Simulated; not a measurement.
# Amorphous C: valence band and core levels, part 5 of 7

How wide do site differences make the core lines of amorphous C?

DFT, PBEsol, plane-wave PAW, default files, scalar-relativistic.

So far. Step 5 (Dynamics at 300 K): Beyond half the shortest lattice vector, 3.3 Å, g(r) counts periodic images.

## Step 6: Relaxation

The quenched cell is relaxed to a local minimum.

Input file input.yaml:

```yaml
crystal:
  lattice:
    - [6.5121219206, 0.0, 0.0]
    - [0.0, 6.5121219206, 0.0]
    - [0.0, 0.0, 6.5121219206]
  atoms:
    - { symbol: C, position: [0.2831509483, 0.2499019389, 0.8988130166] }
    - { symbol: C, position: [0.1409027791, 0.5688161538, 0.7290584429] }
    - { symbol: C, position: [0.073664915, -0.0601533299, 0.2478604366] }
    - { symbol: C, position: [0.3886719853, 0.1673852471, 0.0818045673] }
    - { symbol: C, position: [0.2871102974, 0.5524271396, 0.5439095648] }
    - { symbol: C, position: [0.6452077988, 0.9336040894, 0.7479530866] }
    - { symbol: C, position: [0.421162892, -0.1077813487, 0.3862056802] }
    - { symbol: C, position: [0.3359399593, 0.7750240746, 0.5464715857] }
    - { symbol: C, position: [0.721752675, -0.0788186351, 0.1286297099] }
    - { symbol: C, position: [0.2037753641, 0.8195456289, 0.7299172122] }
    - { symbol: C, position: [0.5381672883, 0.3887709266, 0.3678674665] }
    - { symbol: C, position: [0.4630267422, 0.6139882024, 0.9099963625] }
    - { symbol: C, position: [0.945457726, 0.4557260892, 0.6659908263] }
    - { symbol: C, position: [0.3311978616, 0.284386786, 0.2926273097] }
    - { symbol: C, position: [0.447115439, 0.8034177994, 0.7719193045] }
    - { symbol: C, position: [0.0529728133, 0.1685645386, 0.8173604925] }
    - { symbol: C, position: [0.0385935618, -0.0356757112, 0.7714294308] }
    - { symbol: C, position: [-0.0501742128, 0.4275424924, 0.4490662544] }
    - { symbol: C, position: [0.5929181893, 0.807886052, 0.3010892066] }
    - { symbol: C, position: [-0.191418763, 0.2353129607, 0.1443496577] }
    - { symbol: C, position: [0.7755493079, 0.3832136735, 0.3141598613] }
    - { symbol: C, position: [0.6627462171, 0.1543437116, 0.8000728899] }
    - { symbol: C, position: [0.8895967969, 0.0522137219, 0.2173603939] }
    - { symbol: C, position: [0.6500731951, 0.5964203641, 0.0219436075] }
    - { symbol: C, position: [0.8411844749, 0.8425738687, 0.781233162] }
    - { symbol: C, position: [0.6227646383, 0.1176891622, 0.0425054718] }
    - { symbol: C, position: [0.8632280123, 0.2825669085, 0.8186241081] }
    - { symbol: C, position: [0.1540400553, 0.5793806647, 0.1475534433] }
    - { symbol: C, position: [0.4543966603, 0.3977866894, 0.5807313525] }
    - { symbol: C, position: [0.6244867087, 0.5686233871, 0.2489179912] }
    - { symbol: C, position: [0.4555481318, 0.2735954391, 0.7405566247] }
    - { symbol: C, position: [0.2567267187, 0.5029634973, 0.9467737786] }
    - { symbol: C, position: [0.8219624483, 0.760812485, 0.9990773067] }
    - { symbol: C, position: [0.1829129658, 0.4590584744, 0.3534672108] }
    - { symbol: C, position: [0.2933026712, 0.0469764352, 0.2818352013] }
    - { symbol: C, position: [0.0264222029, 0.7476231906, 0.1414840851] }
kpoints:
  mp_grid: { grid: [2, 2, 2] }
scf:
  occupations: { method: fermi_dirac, width: 0.03 }
  n_extra_bands: 26
hamiltonian:
  xc: pbesol
  pseudopotentials: { kind: paw }
output:
  forces: true
relax:
  f_tol: 0.05
  max_steps: 60
```

Run with:

```
> dft run input.yaml --threads 3 --pin off --max-ram 8192MiB --backend cpu --events-out ev --progress --plain --runs-dir out
```

Numbers of over 12 decimals in the logs are rounded to 6 here.

Output:

```text
[...]
Crystal: 36 atoms, lattice volume = 276.164 Å³
Basis set: ecut = 420 eV, 5449 PW (Γ), exchange–correlation on 90×90×90 points (8 copies of the dense FFT grid, shifted against one another)
Bands: 98, of which v1, the nominal top of the filled ones, is band 72 counted from 1 (71 counted from 0)
Symmetry: 1 space group operations
[...]
k-points: 8
[...]
SCF iter   1: F=—  HF=-8849.816552 eV  |F-HF|=—  |Δ(HF+E_count)|=         —  Δρ=1.58e-2  dr2=9.17e-1  ethr=1.77e-3  ⟨swp⟩=6.0  Hψ=3483  notcnv=0  defer=78
[...]
SCF iter   7: F=-8849.573683 eV  HF=-8849.573686 eV  |F-HF|=2.80e-6  |Δ(HF+E_count)|=   2.62e-5  Δρ=6.24e-5  dr2=1.48e-5  ethr=4.34e-8  ⟨swp⟩=4.0  Hψ=2312  notcnv=0
SCF 1 converged in 7 iterations: F = -8849.573683 eV  dr2 = 1.48e-5
[...]
relax step   1: F+E_penalty+E_count = -8849.57368304 eV  Δ(F+E_penalty+E_count) = +0.000e0 eV  max|allowed force component| = 3.386e0 eV/Å  Δτ_max = 0.0000 Å  (7 SCF iters, dr2 threshold 6.25e-5 eV, accepted)
[...]
SCF iter   7: F=-8851.616320 eV  HF=-8851.616322 eV  |F-HF|=2.21e-6  |Δ(HF+E_count)|=   5.82e-6  Δρ=4.99e-5  dr2=8.97e-6  ethr=2.78e-8  ⟨swp⟩=3.0  Hψ=1925  notcnv=0
SCF 2 converged in 7 iterations: F = -8851.616320 eV  dr2 = 8.97e-6
[...]
relax step   2: F+E_penalty+E_count = -8851.61632022 eV  Δ(F+E_penalty+E_count) = -2.043e0 eV  max|allowed force component| = 2.266e0 eV/Å  Δτ_max = 0.1392 Å  (7 SCF iters, dr2 threshold 1.00e-4 eV, accepted)
[...]
SCF iter   7: F=-8851.977253 eV  HF=-8851.977254 eV  |F-HF|=4.57e-7  |Δ(HF+E_count)|=   1.04e-5  Δρ=6.53e-5  dr2=1.53e-5  ethr=6.71e-8  ⟨swp⟩=4.0  Hψ=2296  notcnv=0
SCF 3 converged in 7 iterations: F = -8851.977253 eV  dr2 = 1.53e-5
[...]
relax step   3: F+E_penalty+E_count = -8851.97725309 eV  Δ(F+E_penalty+E_count) = -3.609e-1 eV  max|allowed force component| = 1.644e0 eV/Å  Δτ_max = 0.2000 Å  (7 SCF iters, dr2 threshold 1.00e-4 eV, accepted)
[...]
relax step   4: F+E_penalty+E_count = -8852.34334756 eV  Δ(F+E_penalty+E_count) = -3.661e-1 eV  max|allowed force component| = 3.657e-1 eV/Å  Δτ_max = 0.0626 Å  (6 SCF iters, dr2 threshold 1.00e-4 eV, accepted)
[...]
relax step   5: F+E_penalty+E_count = -8852.36524001 eV  Δ(F+E_penalty+E_count) = -2.189e-2 eV  max|allowed force component| = 2.893e-1 eV/Å  Δτ_max = 0.0120 Å  (5 SCF iters, dr2 threshold 8.36e-6 eV, accepted)
[...]
relax step   6: F+E_penalty+E_count = -8852.37662330 eV  Δ(F+E_penalty+E_count) = -1.138e-2 eV  max|allowed force component| = 1.416e-1 eV/Å  Δτ_max = 0.0210 Å  (5 SCF iters, dr2 threshold 5.23e-6 eV, accepted)
[...]
relax step   7: F+E_penalty+E_count = -8852.38137253 eV  Δ(F+E_penalty+E_count) = -4.749e-3 eV  max|allowed force component| = 6.668e-2 eV/Å  Δτ_max = 0.0199 Å  (5 SCF iters, dr2 threshold 4.80e-6 eV, accepted)
SCF iter   1: F=—  HF=-8852.382427 eV  |F-HF|=—  |Δ(HF+E_count)|=         —  Δρ=7.76e-4  dr2=1.23e-3  ethr=6.00e-6  ⟨swp⟩=2.5  Hψ=1623  notcnv=0  defer=151
[...]
SCF iter   7: F=-8852.381926 eV  HF=-8852.381926 eV  |F-HF|=6.22e-9  |Δ(HF+E_count)|=   1.29e-8  Δρ=2.08e-6  dr2=1.31e-8  ethr=6.94e-11  ⟨swp⟩=4.0  Hψ=2314  notcnv=0
SCF 8 converged in 7 iterations: F = -8852.381926 eV  dr2 = 1.31e-8
relax step   8: F+E_penalty+E_count = -8852.38192633 eV  Δ(F+E_penalty+E_count) = -5.538e-4 eV  max|allowed force component| = 4.361e-2 eV/Å  Δτ_max = 0.0053 Å  (7 SCF iters, accepted)
SCF converged after 7 iterations
Free energy (F): -8852.381926 eV
[...]
Internal energy: -8852.381911 eV  (E = F + TS)
E sigma→0 (E₀):  -8852.381919 eV
Entropy (-TS):   -0.000015 eV (-0.000 meV/atom)
Fermi energy:    8.874667 eV
[...]
--- Forces (eV/Å), atoms counted from 1 ---
  atom   1  C     -0.00399610    -0.00197043    -0.00773155
  atom   2  C      0.00071203    -0.00467099     0.00593217
  atom   3  C      0.00629254    -0.02465086     0.02241237
  atom   4  C      0.00941693    -0.00445998     0.01663680
  atom   5  C      0.00764270     0.00685942     0.00629671
  atom   6  C     -0.00129631     0.00397966     0.00004404
  atom   7  C      0.01092169    -0.01600457     0.00639240
  atom   8  C     -0.00491759     0.01101026    -0.01068671
  atom   9  C      0.00663005    -0.00620387     0.00451703
  atom  10  C     -0.00824061     0.01495417    -0.01376599
  atom  11  C      0.00577020    -0.00635405    -0.00056119
  atom  12  C     -0.02234857    -0.00081079    -0.01732298
  atom  13  C     -0.00149098    -0.00393492    -0.00629485
  atom  14  C      0.00134503    -0.00211789     0.00077130
  atom  15  C      0.01517360     0.00109649    -0.00007418
  atom  16  C      0.00330256    -0.03311781    -0.04361384
  atom  17  C      0.01130757     0.03673749    -0.00035541
  atom  18  C     -0.00764056    -0.00570539     0.00205878
  atom  19  C     -0.01601738     0.01904249     0.01269516
  atom  20  C     -0.01370501     0.01631484     0.01570164
  atom  21  C      0.00363887    -0.00857750    -0.00842059
  atom  22  C      0.00404252     0.00304436    -0.00343678
  atom  23  C     -0.00211795     0.02801283    -0.00927751
  atom  24  C      0.00999856    -0.00459698     0.01261442
  atom  25  C      0.00503141     0.00447549    -0.01946445
  atom  26  C     -0.00864137    -0.00049133     0.01647497
  atom  27  C      0.01125060     0.00254083     0.00197762
  atom  28  C     -0.00998112     0.01632112    -0.00077360
  atom  29  C      0.00303758    -0.00731094     0.02142704
  atom  30  C     -0.00379022    -0.00870215     0.01293719
  atom  31  C     -0.01677095     0.00704190    -0.01792583
  atom  32  C     -0.00057240     0.00363577    -0.00882016
  atom  33  C     -0.01076592    -0.00870508     0.01365419
  atom  34  C     -0.00246921    -0.00161103    -0.00812209
  atom  35  C      0.00501906    -0.00823917    -0.00047026
  atom  36  C      0.01423153    -0.01687837     0.00454579
  max |Σ_I F_I| component: 4.70e-5 eV/Å
--- Relaxed structure (8 steps of the walk, 8 accepted, 0 SCFs on fresh bases) ---
  F+E_penalty+E_count = -8852.38192633 eV   max|allowed force component| = 4.361e-2 eV/Å
  atoms:
    - { symbol: C, position: [0.282785, 0.263192, 0.895920] }
    - { symbol: C, position: [0.145611, 0.566452, 0.736493] }
    - { symbol: C, position: [0.072107, -0.046369, 0.226975] }
    - { symbol: C, position: [0.385290, 0.170333, 0.089314] }
    - { symbol: C, position: [0.283633, 0.538241, 0.544973] }
    - { symbol: C, position: [0.646377, 0.932118, 0.744916] }
    - { symbol: C, position: [0.417235, -0.120751, 0.372082] }
    - { symbol: C, position: [0.340208, 0.762837, 0.548605] }
    - { symbol: C, position: [0.715137, -0.061162, 0.149027] }
    - { symbol: C, position: [0.196428, 0.808358, 0.722533] }
    - { symbol: C, position: [0.545275, 0.385896, 0.374055] }
    - { symbol: C, position: [0.465625, 0.620612, 0.911786] }
    - { symbol: C, position: [0.955103, 0.443045, 0.671494] }
    - { symbol: C, position: [0.340918, 0.276615, 0.287445] }
    - { symbol: C, position: [0.451429, 0.792583, 0.760820] }
    - { symbol: C, position: [0.069495, 0.159373, 0.828975] }
    - { symbol: C, position: [0.040392, -0.039743, 0.774007] }
    - { symbol: C, position: [-0.045617, 0.412929, 0.455461] }
    - { symbol: C, position: [0.598253, 0.807752, 0.296945] }
    - { symbol: C, position: [-0.197078, 0.260031, 0.120405] }
    - { symbol: C, position: [0.773651, 0.390331, 0.313249] }
    - { symbol: C, position: [0.650337, 0.155542, 0.807540] }
    - { symbol: C, position: [0.894120, 0.063961, 0.202944] }
    - { symbol: C, position: [0.635425, 0.610397, 0.034859] }
    - { symbol: C, position: [0.835247, 0.853624, 0.800470] }
    - { symbol: C, position: [0.612362, 0.128276, 0.047398] }
    - { symbol: C, position: [0.869826, 0.283168, 0.839679] }
    - { symbol: C, position: [0.150092, 0.573206, 0.141287] }
    - { symbol: C, position: [0.456984, 0.399247, 0.579414] }
    - { symbol: C, position: [0.629151, 0.575115, 0.261873] }
    - { symbol: C, position: [0.464585, 0.271969, 0.741101] }
    - { symbol: C, position: [0.250889, 0.497576, 0.937059] }
    - { symbol: C, position: [0.819779, 0.755470, 1.003201] }
    - { symbol: C, position: [0.174272, 0.454295, 0.344914] }
    - { symbol: C, position: [0.290463, 0.041111, 0.266935] }
    - { symbol: C, position: [0.028347, 0.750083, 0.134462] }
```

It took 23 s on 3 threads of Intel Xeon at 2.80GHz (Skylake/Cascade Lake), shared host; peak memory 0.84 GiB; 61 s of CPU time.

The steps of the relaxation:

```csv
step,energy less that of the first step (eV),largest force component (eV/Å)
1,0.0000,3.3865
2,-2.0426,2.2664
3,-2.4036,1.6439
4,-2.7697,0.3657
5,-2.7916,0.2893
6,-2.8029,0.1416
7,-2.8077,0.0667
8,-2.8082,0.0436
```

The atoms that moved most (Å):

| atom | dx | dy | dz | length |
| --- | --- | --- | --- | --- |
| C20 | -0.037 | 0.161 | -0.156 | 0.227 |
| C9 | -0.043 | 0.115 | 0.133 | 0.181 |
| C3 | -0.010 | 0.090 | -0.136 | 0.163 |
| C24 | -0.095 | 0.091 | 0.084 | 0.156 |
| C25 | -0.039 | 0.072 | 0.125 | 0.150 |
| C16 | 0.108 | -0.060 | 0.076 | 0.144 |
| C27 | 0.043 | 0.004 | 0.137 | 0.144 |
| C7 | -0.026 | -0.084 | -0.092 | 0.127 |

The relaxed structure:

```cif
data_structure
_symmetry_space_group_name_H-M 'P 1'
_symmetry_Int_Tables_number 1
_cell_length_a 6.5121
_cell_length_b 6.5121
_cell_length_c 6.5121
_cell_angle_alpha 90.000
_cell_angle_beta 90.000
_cell_angle_gamma 90.000
_cell_volume 276.16
loop_
_atom_site_label
_atom_site_type_symbol
_atom_site_fract_x
_atom_site_fract_y
_atom_site_fract_z
_atom_site_occupancy
C1 C 0.28279 0.26319 0.89592 1
C2 C 0.14561 0.56645 0.73649 1
C3 C 0.07211 0.95363 0.22698 1
C4 C 0.38529 0.17033 0.08931 1
C5 C 0.28363 0.53824 0.54497 1
C6 C 0.64638 0.93212 0.74492 1
C7 C 0.41723 0.87925 0.37208 1
C8 C 0.34021 0.76284 0.54860 1
C9 C 0.71514 0.93884 0.14903 1
C10 C 0.19643 0.80836 0.72253 1
C11 C 0.54528 0.38590 0.37406 1
C12 C 0.46563 0.62061 0.91179 1
C13 C 0.95510 0.44304 0.67149 1
C14 C 0.34092 0.27661 0.28745 1
C15 C 0.45143 0.79258 0.76082 1
C16 C 0.06950 0.15937 0.82898 1
C17 C 0.04039 0.96026 0.77401 1
C18 C 0.95438 0.41293 0.45546 1
C19 C 0.59825 0.80775 0.29695 1
C20 C 0.80292 0.26003 0.12041 1
C21 C 0.77365 0.39033 0.31325 1
C22 C 0.65034 0.15554 0.80754 1
C23 C 0.89412 0.06396 0.20294 1
C24 C 0.63542 0.61040 0.03486 1
C25 C 0.83525 0.85362 0.80047 1
C26 C 0.61236 0.12828 0.04740 1
C27 C 0.86983 0.28317 0.83968 1
C28 C 0.15009 0.57321 0.14129 1
C29 C 0.45698 0.39925 0.57941 1
C30 C 0.62915 0.57512 0.26187 1
C31 C 0.46459 0.27197 0.74110 1
C32 C 0.25089 0.49758 0.93706 1
C33 C 0.81978 0.75547 0.00320 1
C34 C 0.17427 0.45429 0.34491 1
C35 C 0.29046 0.04111 0.26694 1
C36 C 0.02835 0.75008 0.13446 1
```

This step gave:

* free energy: -8852.3819 eV
* Fermi energy: 8.875 eV
* gap by band count: 0.5566 eV

The relaxation ends 78 meV an atom lower, with a largest force component of 0.044 eV/Å.

(Part 5 of 7 ends here.)

[Logs are printed without paths, hosts, clocks, repeated set-up lines and the standing remarks that a program may print on its own settings, such as how far it seeks lower states.]

[Hosts, paths, dates, database ids (printed as entryN), source tags and the programs' standing remarks are cut or masked in the printed files.]

[Maps of the electrostatic potential energy from the program leave out the sawtooth potential of an applied field or a dipole correction, so their vacuum need not be flat; work functions include it.]
